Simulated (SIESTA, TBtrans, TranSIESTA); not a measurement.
# Transport through 5 atomic layers of Si(001), Si-terminated, between Al(100) leads (relaxed at zero bias, lead layers held), part 5 of 5

A study of how the conductance of 5 atomic layers of Si(001), Si-terminated, between Al(100) leads (relaxed at zero bias, lead layers held) changes with the level of theory. The current runs along the third cell vector; the first and last atoms are layers of the leads.

SIESTA 5.4.2, TranSIESTA 5.4.2 and TBtrans 5.4.2; PBE, numerical atomic orbitals (DZP), PseudoDojo norm-conserving files converted to PSML; other levels are named step by step (the session's first sound run).

So far, conductance (G₀): step 5 (transmission at zero bias, case PBE, DZP) 0.705; step 7 (LDA PseudoDojo norm-conserving, case functional LDA) 0.746; step 9 (case energy shift 0.02 Ry) 0.703; step 12 (case periodic cell) 0.702.

### Step 15. Self-consistent junction, 0 V, case period 7.4336 Å

This step: PBE, numerical atomic orbitals (DZP), PseudoDojo norm-conserving files converted to PSML; open system by non-equilibrium Green functions (TranSIESTA 5.4.2).

System of this step: 5 atomic layers of Si(001), Si-terminated, between Al(100) leads as built, then relaxed. The cell holds 31 atoms: 26 Al and 5 Si. Its edges and angles: a = 4.040 Å, b = 4.040 Å, c = 32.083 Å, α = 90.0°, β = 90.0°, γ = 90.0°. Regions: left electrode layer, 8 atoms (8 Al); scattering region, 15 atoms (10 Al and 5 Si); right electrode layer, 8 atoms (8 Al). The structure's axis is c.

Changed here: period 7.4336 Å.

File DEV.fdf:

```
SystemLabel DEV
NumberOfAtoms 31
NumberOfSpecies 2
%block ChemicalSpeciesLabel
  1 13 Al
  2 14 Si
%endblock ChemicalSpeciesLabel
LatticeConstant 1.0 Ang
%block LatticeVectors
  4.040000 0.000000 0.000000
  0.000000 4.040000 0.000000
  0.000000 0.000000 32.082907
%endblock LatticeVectors
AtomicCoordinatesFormat Ang
%block AtomicCoordinatesAndAtomicSpecies
  0.000000 0.000000 1.010000 1
  2.020000 2.020000 1.010000 1
  2.020000 0.000000 3.030000 1
  0.000000 2.020000 3.030000 1
  0.000000 0.000000 5.050000 1
  2.020000 2.020000 5.050000 1
  2.020000 0.000000 7.070000 1
  0.000000 2.020000 7.070000 1
  -0.000000 0.000000 8.940694 1
  2.020000 2.020000 9.035507 1
  2.020000 0.000000 10.857742 1
  0.000000 2.020000 10.985938 1
  -0.000000 0.000000 12.538821 2
  2.020000 -0.000000 13.807502 2
  2.020000 2.020000 15.034100 2
  0.000000 2.020000 16.263364 2
  0.000000 -0.000000 17.538520 2
  2.020000 0.000000 19.098745 1
  0.000000 2.020000 19.230275 1
  0.000000 -0.000000 21.172354 1
  2.020000 2.020000 21.068756 1
  2.020000 0.000000 23.078258 1
  -0.000000 2.020000 23.062681 1
  0.000000 0.000000 25.012907 1
  2.020000 2.020000 25.012907 1
  2.020000 0.000000 27.032907 1
  0.000000 2.020000 27.032907 1
  0.000000 0.000000 29.052907 1
  2.020000 2.020000 29.052907 1
  2.020000 0.000000 31.072907 1
  0.000000 2.020000 31.072907 1
%endblock AtomicCoordinatesAndAtomicSpecies
XC.Functional GGA
XC.Authors PBE
PAO.BasisSize DZP
PAO.EnergyShift 0.01 Ry
PAO.SplitNorm 0.15
Mesh.Cutoff 250 Ry
ElectronicTemperature 300 K
Spin non-polarized
MaxSCFIterations 100
SCF.MustConverge true
SCF.DM.Tolerance 0.002
SCF.H.Tolerance 0.03 eV
TS.SCF.DM.Tolerance 0.0001
TS.SCF.H.Tolerance 2.205e-04 Ry
SCF.Mixer.Method Pulay
SCF.Mixer.Weight 0.05
SCF.Mixer.History 10
WriteMullikenPop 1
%block kgrid.MonkhorstPack
  6 0 0 0.0
  0 6 0 0.0
  0 0 2 0.0
%endblock kgrid.MonkhorstPack
%block TS.Elecs
  Left
  Right
%endblock TS.Elecs
%block TS.Elec.Left
  HS ELEC.TSHS
  DM-init bulk
  chemical-potential Left
  semi-inf-direction -A3
  electrode-position 1
  bulk true
  Eta 0.0001 eV
  Out-of-core true
  tbt.Out-of-core false
%endblock TS.Elec.Left
%block TS.Elec.Right
  HS ELEC.TSHS
  DM-init bulk
  chemical-potential Right
  semi-inf-direction +A3
  electrode-position end -1
  bulk true
  Eta 0.0001 eV
  Out-of-core true
  tbt.Out-of-core false
%endblock TS.Elec.Right
%block TS.ChemPots
  Left
  Right
%endblock TS.ChemPots
%block TS.ChemPot.Left
  mu V/2
  contour.eq
    begin
      C-Left
      T-Left
    end
%endblock TS.ChemPot.Left
%block TS.Contour.C-Left
  part circle
  from -30.0 eV + V/2 to -10 kT + V/2
  points 25
  method g-legendre
%endblock TS.Contour.C-Left
%block TS.Contour.T-Left
  part tail
  from prev to inf
  points 10
  method g-fermi
%endblock TS.Contour.T-Left
%block TS.ChemPot.Right
  mu -V/2
  contour.eq
    begin
      C-Right
      T-Right
    end
%endblock TS.ChemPot.Right
%block TS.Contour.C-Right
  part circle
  from -30.0 eV - V/2 to -10 kT - V/2
  points 25
  method g-legendre
%endblock TS.Contour.C-Right
%block TS.Contour.T-Right
  part tail
  from prev to inf
  points 10
  method g-fermi
%endblock TS.Contour.T-Right
TS.Elecs.Neglect.Principal true
TS.Contours.Eq.Pole 2.5 eV
%block TS.Contours.nEq
  neq
%endblock TS.Contours.nEq
%block TS.Contour.nEq.neq
  part line
  from -|V|/2 - 5 kT to |V|/2 + 5 kT
  delta 0.02 eV
  method mid-rule
%endblock TS.Contour.nEq.neq
Diag.ParallelOverK true
SaveElectrostaticPotential true
DM.UseSaveDM true
SolutionMethod transiesta
TS.Voltage 0 eV
TS.SCF.dQ.Converge false
TS.Contours.nEq.Eta 0.005 eV
```

On the command line:

```bash
> OMP_NUM_THREADS=1 mpirun -n 4 siesta DEV.fdf > dzp.v0.scf0.out
```

The program printed:

```text
[set-up: chosen lines alone; mixer, timer, moment and ruler lines and repeats of a warning are left out throughout]
                           *  WELCOME TO SIESTA  *
reinit: Reading from file DEV.fdf
reinit: System Label: DEV
# WARNING: This information might be incomplete!
siesta: System type = bulk
initatomlists: Number of atoms, orbitals, and projectors:     31   403   558
redata: Spin configuration                          = none
redata: Mesh Cutoff                                 =   250.0000 Ry
redata: Max. number of SCF Iter                     =      100
Total number of electrons:    98.000000
siesta: k-grid: Number of k-points = 46
Electrode: Left has very few k-points in the semi-infinite direction, at least 20 is recommended.
ts: Voltage                                         =    0.0000 Volts
ts: Electronic temperature                          =  300.000000 K
ts: Solution method                                 =    BTD
ts:           >> Electrodes <<
ts: >> Left
ts:   Semi-infinite direction for electrode         = negative wrt. E3
ts:   Chemical shift                                =    0.000000 eV
ts:   Electronic temperature                        =  300.000000 K
ts:   Bulk H, S in electrode region                 =    T
ts: >> Right
ts:   Semi-infinite direction for electrode         = positive wrt. E3
ts:   Chemical shift                                =    0.000000 eV
ts:   Electronic temperature                        =  300.000000 K
ts:   Bulk H, S in electrode region                 =    T
ts:            >> Residual contour <<
ts:    Number of poles                              =   16
ts:          >> Equilibrium contour <<
 Left principal cell is perfect!
 Right principal cell is perfect!
Attempting to read DM, EDM from TSDE file... Failed...
Attempting to read DM from file... Failed...
transiesta: Initialization run using siesta
InitMesh: MESH = 40 x 40 x 320 = 512000
InitMesh: Mesh cutoff (required, used) =   250.000   270.931 Ry
[...]
iscf     Eharris(eV)        E_KS(eV)     FreeEng(eV)     dDmax    Ef(eV) dHmax(eV)
   scf:    1    -2113.634294    -2205.685736    -2205.706063  1.769900 -4.586832 25.911692
   scf:    2    -2018.098246    -2156.064835    -2156.089629  0.034905 -5.060332 86.116639
   scf:    3    -2220.456161    -2210.284623    -2210.304964  0.021106 -4.669156  7.885006
   scf:    4    -2210.708486    -2210.860758    -2210.880804  0.003972 -4.656481  1.866293
   scf:    5    -2210.807031    -2210.869745    -2210.889764  0.001554 -4.661656  2.079526
   scf:    6    -2210.949128    -2210.924574    -2210.944539  0.004027 -4.694331  1.032378
   scf:    7    -2210.958770    -2210.943536    -2210.963560  0.003348 -4.715623  0.492537
   scf:    8    -2210.970164    -2210.957470    -2210.977545  0.004231 -4.739380  0.524727
   scf:    9    -2210.856122    -2210.928318    -2210.948281  0.011021 -4.804272  2.717831
   scf:   10    -2210.976131    -2210.976177    -2210.996232  0.004158 -4.845901  0.094061
   scf:   11    -2210.940352    -2210.964720    -2210.984687  0.004097 -4.885290  1.388199
   scf:   12    -2210.971141    -2210.977587    -2210.997399  0.001006 -4.882176  0.330366
[... 57 further cycles ...]
ts-scf:   56     6123.744110     6123.744020     6123.744020  0.000004 -4.890129  0.416914
ts-q:         D        E1        C1        E2        C2         dQ
ts-q:     0.003    20.458    -0.006    20.458    -0.006 -0.547E+02
ts-scf:   57     6123.743596     6123.742890     6123.742890  0.000046 -4.890129  0.050666
ts-q:     0.003    20.458    -0.006    20.458    -0.006 -0.547E+02
ts-scf:   58     6123.742886     6123.742879     6123.742879  0.000000 -4.890129  0.043885
ts-q:     0.003    20.458    -0.006    20.458    -0.006 -0.547E+02
ts-scf:   59     6123.742869     6123.742797     6123.742797  0.000002 -4.890129  0.033054
ts-q:     0.003    20.458    -0.006    20.458    -0.006 -0.547E+02
ts-scf:   60     6123.742811     6123.742673     6123.742673  0.000003 -4.890129  0.026239
ts-q:     0.003    20.458    -0.006    20.458    -0.006 -0.547E+02
ts-scf:   61     6123.742672     6123.742658     6123.742658  0.000000 -4.890129  0.026888
ts-q:     0.003    20.458    -0.006    20.458    -0.006 -0.547E+02
ts-scf:   62     6123.742620     6123.742579     6123.742579  0.000003 -4.890129  0.016994
ts-q:     0.003    20.458    -0.006    20.458    -0.006 -0.547E+02
ts-scf:   63     6123.742580     6123.742578     6123.742578  0.000000 -4.890129  0.014985
ts-q:     0.003    20.458    -0.006    20.458    -0.006 -0.547E+02
ts-scf:   64     6123.742593     6123.742536     6123.742536  0.000002 -4.890129  0.010760
ts-q:     0.003    20.458    -0.006    20.458    -0.006 -0.547E+02
ts-scf:   65     6123.742536     6123.742532     6123.742532  0.000000 -4.890129  0.010689
ts-q:     0.003    20.458    -0.006    20.458    -0.006 -0.547E+02
ts-scf:   66     6123.742520     6123.742532     6123.742532  0.000001 -4.890129  0.009523
ts-q:     0.003    20.458    -0.006    20.458    -0.006 -0.547E+02
ts-scf:   67     6123.742529     6123.742524     6123.742524  0.000001 -4.890129  0.002709
SCF Convergence by DM+H criterion
max |DM_out - DM_in|         :     0.0000005687
max |H_out - H_in|      (eV) :     0.0027094644
     Q(TS) - Q(dev)          :   -54.6854522460
SCF cycle converged after 67 iterations
[...]
siesta: E_KS(eV) =             6622.5662
[...]
Max  336.658154    constrained
[...]
Max  325.647039    constrained
[...]
transiesta: Charge distribution, target =     98.00000
Total charge                  [Q]  :     43.31455
Device                        [D]  :      0.00279
Left                          [E1] :    20.45773
Left                 / device [C1] :    -0.00612
Right                         [E2] :    20.45773
Right                / device [C2] :    -0.00623
Other                         [O]  :      2.40864
Excess charge                [dQ]  : -5.46855E+01
[...]
siesta: Final energy (eV):
siesta:  Band Struct. =   -7679.372041
siesta:       Kinetic =     352.024053
siesta:       Hartree =  -44870.448751
siesta:         Edftu =       0.000000
siesta:       Eso     =       0.000000
siesta:    Ext. field =       0.000000
siesta:         Exch. =    -456.813285
siesta:         Corr. =     -67.483912
siesta:     Bulk bias =       0.000000
siesta:   Exch.-corr. =    -524.297196
siesta:  Ion-electron =   52907.605603
siesta:       Ion-ion =   -1242.317510
siesta:       Ekinion =       0.000000
siesta: D3 dispersion =       0.000000
siesta:         Total =    6622.566197
ts:         E-dN  =       0.000000
ts:     Band Stru =       1.749962
ts:       Kinetic =       0.569140
ts:      Ion-elec =   52760.236842
ts:         Total =    6123.742524
siesta:         Fermi =      -4.890129
siesta: Atomic forces (eV/Ang):
siesta:      1    0.000000   -0.000000   27.930472
siesta:      2    0.000000   -0.000000   27.865753
siesta:      3    0.000000   -0.000000   84.486745
siesta:      4    0.000000   -0.000000   84.454908
siesta:      5   -0.000000    0.000000   96.802902
siesta:      6   -0.000000    0.000000   96.700029
siesta:      7    0.000000   -0.000000 -336.658154
siesta:      8   -0.000000   -0.000000 -336.525259
siesta:      9    0.000000   -0.000000 -325.647039
siesta:     10   -0.000000   -0.000000 -325.057905
siesta:     11   -0.000000   -0.000000 -246.815431
siesta:     12   -0.000000   -0.000000 -237.554064
siesta:     13    0.000000    0.000000 -216.356192
siesta:     14    0.000000    0.000000 -136.163430
siesta:     15   -0.000000   -0.000000  -59.423137
siesta:     16    0.000000    0.000000   17.292320
siesta:     17    0.000000    0.000000   97.269618
siesta:     18   -0.000000   -0.000000  147.924654
siesta:     19   -0.000000    0.000000  157.184524
siesta:     20    0.000000    0.000000  244.035748
siesta:     21   -0.000000   -0.000000  239.451521
siesta:     22   -0.000000   -0.000000  322.926069
siesta:     23   -0.000000   -0.000000  323.478036
siesta:     24    0.000000   -0.000000  330.506592
siesta:     25    0.000000   -0.000000  330.295631
siesta:     26   -0.000000    0.000000  -95.602454
siesta:     27   -0.000000    0.000000  -95.554742
siesta:     28    0.000000   -0.000000  -82.528152
siesta:     29    0.000000   -0.000000  -82.468035
siesta:     30   -0.000000   -0.000000  -26.155510
siesta:     31   -0.000000   -0.000000  -26.087776
siesta: ----------------------------------------
siesta:    Tot   -0.000000   -0.000000    0.008240
[...]
WARNING: BASIS_ENTHALPY and BASIS_HARRIS_ENTHALPY files are deprecated. They will be removed in future releases.
[...]
Mulliken Atomic Populations:
Atom #   charge [q] valence [e]  Species
     1     0.245240    2.754760  Al
     2     0.241143    2.758857  Al
     3     0.041122    2.958878  Al
     4     0.041345    2.958655  Al
     5     0.070259    2.929741  Al
     6     0.072337    2.927663  Al
     7     0.814828    2.185172  Al
     8     0.814731    2.185269  Al
     9     3.001070   -0.001070  Al
    10     3.000406   -0.000406  Al
    11     3.000108   -0.000108  Al
    12     3.000095   -0.000095  Al
    13     4.000011   -0.000011  Si
    14     4.000002   -0.000002  Si
    15     4.000001   -0.000001  Si
    16     3.999999    0.000001  Si
    17     4.000001   -0.000001  Si
    18     3.000007   -0.000007  Al
    19     3.000012   -0.000012  Al
    20     3.000103   -0.000103  Al
    21     3.000093   -0.000093  Al
    22     3.000812   -0.000812  Al
    23     3.000667   -0.000667  Al
    24     0.814846    2.185154  Al
    25     0.814903    2.185097  Al
    26     0.071173    2.928827  Al
    27     0.071390    2.928610  Al
    28     0.040640    2.959360  Al
    29     0.040758    2.959242  Al
    30     0.244120    2.755880  Al
    31     0.243229    2.756771  Al
--------------------
 Total    54.685452
[...]
Job completed
Job completed
```

The job ended after 11 min (4 MPI ranks of Arm Neoverse V1, shared host; peak memory 1.6 GiB).

The run finished; it serves as a test, and its numbers are not taken as the result.

Side by side:

```
                            quantity  this run  sound run  difference
excess charge of the open region (e)     -54.7    -0.0138       -54.7
```

One result that differs is the excess charge of the open region, -54.7 e against -0.0138 e.

### Step 16. T(E) at 0 V, case period 7.4336 Å

This step: PBE, numerical atomic orbitals (DZP), PseudoDojo norm-conserving files converted to PSML; open system by non-equilibrium Green functions (TBtrans 5.4.2).

File TBT.fdf:

```
TS.Voltage 0 eV
%block TBT.k
  12 0 0 0.0
  0 12 0 0.0
  0 0 1 0.0
%endblock TBT.k
%block TBT.Contour.line
  from -1.02 eV to 1.02 eV
  delta 0.04 eV
  method mid-rule
%endblock TBT.Contour.line
TBT.T.Bulk true
TBT.DOS.Gf true
TBT.T.Eig 0
TBT.Elecs.Eta 0.0001 eV
%include DEV.fdf
```

On the command line:

```bash
> OMP_NUM_THREADS=1 mpirun -n 4 tbtrans TBT.fdf > dzp.v0.tbt0.out
```

The program printed:

```text
[set-up: chosen lines alone; mixer, timer, moment and ruler lines and repeats of a warning are left out throughout]
                           *  WELCOME TO TBtrans  *
reinit: Reading from file TBT.fdf
reinit: System Label: DEV
tbt: Number of transport k-points = 74
tbt: Electronic temperature (reference)             =  300.0000 K
tbt: No applied bias
tbt:           >> Electrodes <<
tbt: >> Left
tbt:   Chemical shift                               =    0.000000 eV
tbt:   Electronic temperature                       =  300.000000 K
tbt:   Electrode self-energy imaginary Eta          =  0.1000E-03 eV
tbt: >> Right
tbt:   Chemical shift                               =    0.000000 eV
tbt:   Electronic temperature                       =  300.000000 K
tbt:   Electrode self-energy imaginary Eta          =  0.1000E-03 eV
ts:              >> TBtrans contour <<
 Left principal cell is perfect!
 Right principal cell is perfect!
Region (15): [A]-device
  [ 9 -- 23 ]
  [ 1 -- 8 ]
  [ 9 -- 15 ]
  [ 24 -- 31 ]
  [ 17 -- 23 ]
Region (3): [TRI] device region
tbt: [memory] sum of electrode and sparse: 22.665 MB
tbt: Estimated file size of DEV.TBT.nc: 5.853 MB
[...]
Currents (ensure entire Fermi function window):
Left -> Right, V [V] / I [A]:  0.00000     V /  0.00000     A
Left -> Right, V [V] / P [W]:  0.00000     V /  0.00000     W
```

Elapsed: 2.2 min, on 4 MPI ranks; peak memory 0.27 GiB.

The run finished; it serves as a test, and its numbers are not taken as the result.

Side by side:

```
                       quantity  this run  sound run  difference
transmission at the Fermi level  3.916e-4    0.69824      -0.698
      open channels of the lead    2.6311     3.1727      -0.542
               conductance (G₀)  4.251e-4    0.70548      -0.705
    conductance per area (S/m²)  2.018e11   3.349e14     -3.3e14
```

One result that differs is the transmission at the Fermi level, 3.9e-4 against 0.698.

### Step 17. What came out

| Property | Result |
| --- | --- |
| conductance, PBE, DZP | 0.705 G₀ |
| conductance, functional LDA | 0.746 G₀ |
| conductance, energy shift 0.02 Ry | 0.703 G₀ |
| conductance, periodic cell | 0.702 G₀ |
| largest force component left on a free atom in the relaxation shown, at its settings | 0.0272 eV/Å |

The conductance is 0.705 G0 by PBE, DZP and spans 0.702 (periodic cell) to 0.746 G0 (functional LDA) over the 4 levels of the ladder counted here; side tests aren't counted. So the choice hardly matters here. In the case PBE, DZP the junction passes 22 % of what the lead's channels allow. Among rungs that give a conductance the cost spans 20 to 65 core-minutes on shared hosts, where costs within about 30 % count as alike and the number of cycles enters too; among the ladder's rungs the cheapest within 10 % of the conductance by PBE, DZP is periodic cell, a match at the Fermi level that need not hold over the whole curve. The transverse mesh and the energy step were not refined, so the conductance is not shown to be converged. TranSIESTA warns that the electrodes have fewer than the 20 k-points along the current that it recommends. The film is strained to the lead's lattice, with one termination and registry. Of the session's 19 records, 4 are not shown: repeated electrode runs and relaxations, cycles of the same form as earlier ones, some side tests of settings, or summaries that rest on unsound runs.

[Logs are printed without paths, hosts, clocks, repeated set-up lines and the standing remarks that a program may print on its own settings, such as how far it seeks lower states.]

[Hosts, paths, dates, database ids (printed as entryN), source tags and the programs' standing remarks are cut or masked in the printed files.]

[The hand estimate by Mott's formula is printed only where it lies within 25 % of the full integral.]
